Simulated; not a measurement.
# Is the response still linear at 0.35 V/Å? 1T-SnS2 under Al2SSe, AA

The dipole of a slab grows in proportion to a weak field along its normal. Does the weak-field slope carry to a strong field?

**Method.** Plane waves with PAW datasets (the program's set soft_2), PBE-D3(BJ); atoms held at their relaxed places, 18 Å of vacuum, dipole correction, cell area 11.53 Å², 18×18 k-points, smearing 0.05 eV. Without field the slab has a gap of 0.79 eV.

| run | field (V/Å) | dipole (e·Å) |
| --- | --- | --- |
| run 1 | −0.10 | −0.07564 |
| run 2 | 0.00 | −0.00242 |
| run 3 | 0.10 | 0.07121 |
| run 4 | 0.35 | ? |

**Question.** What value belongs in the row marked “?”, and how far can the other rows tell?

A least-squares line through the 3 rows shown has slope 0.734250 and intercept −0.002283; no row lies more than 0.00014 e·Å off it. A perfect conductor with that slope would be 180.95 × 0.73425 / 11.53 = 11.52 Å thick. At 0.35 it gives 0.734250 × 0.35 + (−0.002283) = 0.25470 e·Å, beyond the rows fitted. Rounding and scatter of the rows alone allow about ±0.00048 e·Å there.

The run itself gives 0.26203 e·Å: a miss of +0.00733 e·Å. That is 2.9 % of the induced dipole, a small departure from the straight line; meanwhile the gap has gone from 0.79 eV to 0.32 eV.

**Limits.** Ions are held, so this is the electronic response. Of the series that stay linear within 1 %, this collection keeps about one in seven, and it keeps all that bend.

Wall times in the study that this comes from, which may hold more runs than are used here (PBE-D3(BJ), Al2SnSeS3, 7 atoms, cutoff 420 eV), all on 4 threads of Arm Neoverse V1, shared host:

| run | k-mesh | runs | wall time |
| --- | --- | --- | --- |
| cell relaxation | 12×12×1 | 1 | 2.9 min |
| SCF, bands and DOS | 18×18×1 | 2 | 44 to 45 s each |
| SCF and bands | 18×18×1 | 4 | 24 to 25 s each |
